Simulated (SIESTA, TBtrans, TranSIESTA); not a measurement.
# 7 atomic layers of Si(001), Si-terminated, between Al(100) leads (relaxed at zero bias, lead layers held): electron transport, part 4 of 4

Aim: how much does the transmission of 7 atomic layers of Si(001), Si-terminated, between Al(100) leads (relaxed at zero bias, lead layers held) hang on the level of theory, and what does each level cost? The current runs along the third cell vector; the first and last atoms are layers of the leads.

SIESTA 5.4.2, TranSIESTA 5.4.2 and TBtrans 5.4.2; PBE, numerical atomic orbitals (DZP), PseudoDojo norm-conserving files converted to PSML; other levels are named step by step (the session's first sound run).

So far, transmission at the Fermi level: step 5 (transmission at zero bias) 0.281; step 7 (case periodic cell) 0.280; step 9 (case basis SZP, periodic cell) 0.247; step 11 (LDA PseudoDojo norm-conserving, case functional LDA, periodic …) 0.300.

## Step 13: Transmission at zero bias

This step: PBE, numerical atomic orbitals (DZP), PseudoDojo norm-conserving files converted to PSML; Hamiltonian of the periodic cell between leads' self-energies (TBtrans 5.4.2).

Contents of TBT.fdf:

```
TS.Voltage 0 eV
TBT.HS DEV.TSHS
%block TBT.k
  24 0 0 0.0
  0 24 0 0.0
  0 0 1 0.0
%endblock TBT.k
%block TBT.Contour.line
  from -0.62 eV to 0.62 eV
  delta 0.04 eV
  method mid-rule
%endblock TBT.Contour.line
TBT.T.Bulk true
TBT.DOS.Gf true
TBT.T.Eig 0
TBT.Elecs.Eta 0.0001 eV
%include DEV.fdf
```

On the command line:

```
$ OMP_NUM_THREADS=1 mpirun -n 4 tbtrans TBT.fdf > dense.tbt0.out
```

The log of the run:

```text
[set-up: chosen lines alone; mixer, timer, moment and ruler lines and repeats of a warning are left out throughout]
                           *  WELCOME TO TBtrans  *
reinit: Reading from file TBT.fdf
reinit: System Label: DEV
tbt: Number of transport k-points = 290
tbt: Electronic temperature (reference)             =  300.0000 K
tbt: No applied bias
tbt:           >> Electrodes <<
tbt: >> Left
tbt:   Chemical shift                               =    0.000000 eV
tbt:   Electronic temperature                       =  300.000000 K
[...]
tbt:   Electronic temperature                       =  300.000000 K
tbt:   Electrode self-energy imaginary Eta          =  0.1000E-03 eV
ts:              >> TBtrans contour <<
 Left principal cell is perfect!
 Right principal cell is perfect!
Region (17): [A]-device
  [ 9 -- 25 ]
  [ 1 -- 8 ]
  [ 9 -- 15 ]
  [ 26 -- 33 ]
  [ 19 -- 25 ]
Region (3): [TRI] device region
tbt: [memory] sum of electrode and sparse: 23.190 MB
tbt: Estimated file size of DEV.TBT.nc: 14.830 MB
[...]
Currents (ensure entire Fermi function window):
Left -> Right, V [V] / I [A]:  0.00000     V /  0.00000     A
Left -> Right, V [V] / P [W]:  0.00000     V /  0.00000     W
```

It took 4.6 min on 4 MPI ranks of Arm Neoverse V2, shared host; peak memory 0.28 GiB.

One spin. The transmission by energy, zero at the Fermi level:

| energy (eV) | transmission |
| --- | --- |
| -0.600 | 0.298 |
| -0.560 | 0.269 |
| -0.520 | 0.259 |
| -0.480 | 0.239 |
| -0.440 | 0.233 |
| -0.400 | 0.233 |
| -0.360 | 0.233 |
| -0.320 | 0.222 |
| -0.280 | 0.217 |
| -0.240 | 0.223 |
| -0.200 | 0.230 |
| -0.160 | 0.259 |
| -0.120 | 0.262 |
| -0.080 | 0.264 |
| -0.040 | 0.286 |
| 0.000 | 0.295 |
| 0.040 | 0.311 |
| 0.080 | 0.315 |
| 0.120 | 0.310 |
| 0.160 | 0.323 |
| 0.200 | 0.350 |
| 0.240 | 0.371 |
| 0.280 | 0.382 |
| 0.320 | 0.390 |
| 0.360 | 0.397 |
| 0.400 | 0.406 |
| 0.440 | 0.415 |
| 0.480 | 0.427 |
| 0.520 | 0.450 |
| 0.560 | 0.448 |
| 0.600 | 0.457 |

The conductance is 0.295 G0, 3.1 % over that of the case PBE, DZP. Per area that is a resistance of 0.00713 Ω µm², or 6.47 fΩ m² once the contact resistance of the lead's 3.186 channels (thermal mean) is taken off.

## Step 14: Levels compared

This step: transmission of one junction over levels of basis, functional and code, with cost (SIESTA post-processed).

The levels are set side by side. They share one geometry, unless a row names other leads, so they differ by the settings that each row names.

Times from shared hosts. Ladder, by row:

| level | program | T at E_F, sum over listed spins | conductance (G0) | r.m.s. of T(E) from the first row | core-minutes, all zero-bias steps |
| --- | --- | --- | --- | --- | --- |
| PBE, DZP | TBtrans | 0.2814 | 0.2864 | 0 | 39.93 |
| periodic cell | TBtrans | 0.2804 | 0.2887 | 0.007129 | 14.45 |
| basis SZP, periodic cell | TBtrans | 0.2469 | 0.2561 | 0.04077 | 7.51 |
| functional LDA, periodic cell | TBtrans | 0.2999 | 0.3093 | 0.02977 | 14.83 |
| periodic cell, transverse k mesh 24×24 | TBtrans | 0.295 | 0.2954 | 0.02221 | 28.04 |

1e-10 stands for smaller values and for energies where a level's lead has no channel. The transmission by energy, zero at the Fermi level:

| energy (eV) | PBE, DZP | periodic cell | basis SZP, periodic cell | functional LDA, periodic cell | periodic cell, transverse k mesh … |
| --- | --- | --- | --- | --- | --- |
| -0.600 | 0.283 | 0.278 | 0.249 | 0.297 | 0.298 |
| -0.520 | 0.244 | 0.245 | 0.209 | 0.261 | 0.259 |
| -0.480 | 0.245 | 0.245 | 0.215 | 0.262 | 0.239 |
| -0.440 | 0.243 | 0.234 | 0.206 | 0.265 | 0.233 |
| -0.360 | 0.240 | 0.244 | 0.191 | 0.278 | 0.233 |
| -0.280 | 0.248 | 0.250 | 0.222 | 0.289 | 0.217 |
| -0.240 | 0.273 | 0.276 | 0.225 | 0.289 | 0.223 |
| -0.200 | 0.274 | 0.273 | 0.240 | 0.292 | 0.230 |
| -0.120 | 0.287 | 0.282 | 0.240 | 0.314 | 0.262 |
| -0.040 | 0.286 | 0.284 | 0.253 | 0.305 | 0.286 |
| 0.000 | 0.281 | 0.280 | 0.247 | 0.300 | 0.295 |
| 0.040 | 0.291 | 0.308 | 0.273 | 0.327 | 0.311 |
| 0.120 | 0.283 | 0.286 | 0.253 | 0.321 | 0.310 |
| 0.200 | 0.319 | 0.329 | 0.285 | 0.358 | 0.350 |
| 0.240 | 0.346 | 0.349 | 0.300 | 0.382 | 0.371 |
| 0.280 | 0.379 | 0.391 | 0.336 | 0.443 | 0.382 |
| 0.320 | 0.421 | 0.417 | 0.359 | 0.421 | 0.390 |
| 0.360 | 0.397 | 0.395 | 0.355 | 0.414 | 0.397 |
| 0.440 | 0.406 | 0.411 | 0.369 | 0.442 | 0.415 |
| 0.480 | 0.444 | 0.418 | 0.363 | 0.500 | 0.427 |
| 0.520 | 0.450 | 0.450 | 0.405 | 0.472 | 0.450 |
| 0.600 | 0.452 | 0.453 | 0.406 | 0.483 | 0.457 |

## Step 15: Summary of results

```
conductance, PBE, DZP                                                                : 0.286 G₀
conductance, periodic cell                                                           : 0.289 G₀
conductance, basis SZP, periodic cell                                                : 0.256 G₀
conductance, functional LDA, periodic cell                                           : 0.309 G₀
conductance, periodic cell, transverse k mesh 24×24                                  : 0.295 G₀
largest force component left on a free atom in the relaxation shown, at its settings : 0.0595 eV/Å
```

In words: The conductance is 0.286 G0 by PBE, DZP and spans 0.256 (basis SZP, periodic cell) to 0.309 G0 (functional LDA, periodic cell) over the 5 levels of the ladder counted here; side tests aren't counted. So the choice matters moderately. In the case PBE, DZP the junction passes 8.9 % of what the lead's channels allow. Among rungs that give a conductance the cost spans 7.5 to 40 core-minutes on shared hosts, where costs within about 30 % count as alike and the number of cycles enters too; among the ladder's rungs the cheapest within 10 % of the conductance by PBE, DZP is periodic cell or functional LDA, periodic cell, a match at the Fermi level that need not hold over the whole curve. T(E) is not on one transverse mesh throughout (12×12 and 24×24), so differences between cases hold the meshes' errors too. TranSIESTA warns that the electrodes have fewer than the 20 k-points along the current that it recommends. The first level has open boundaries; rungs on a periodic cell are best compared with each other, since against an open run the change of boundary enters too. The barrier is strained to the lead's lattice, with one termination and registry; semilocal functionals give it too small a gap. Of the session's 17 records, 4 are not shown: repeated electrode runs and relaxations, cycles of the same form as earlier ones, some side tests of settings, or summaries that rest on unsound runs.

[Logs are printed without paths, hosts, clocks, repeated set-up lines and the standing remarks that a program may print on its own settings, such as how far it seeks lower states.]

[Hosts, paths, dates, database ids (printed as entryN), source tags and the programs' standing remarks are cut or masked in the printed files.]

[The hand estimate by Mott's formula is printed only where it lies within 25 % of the full integral.]
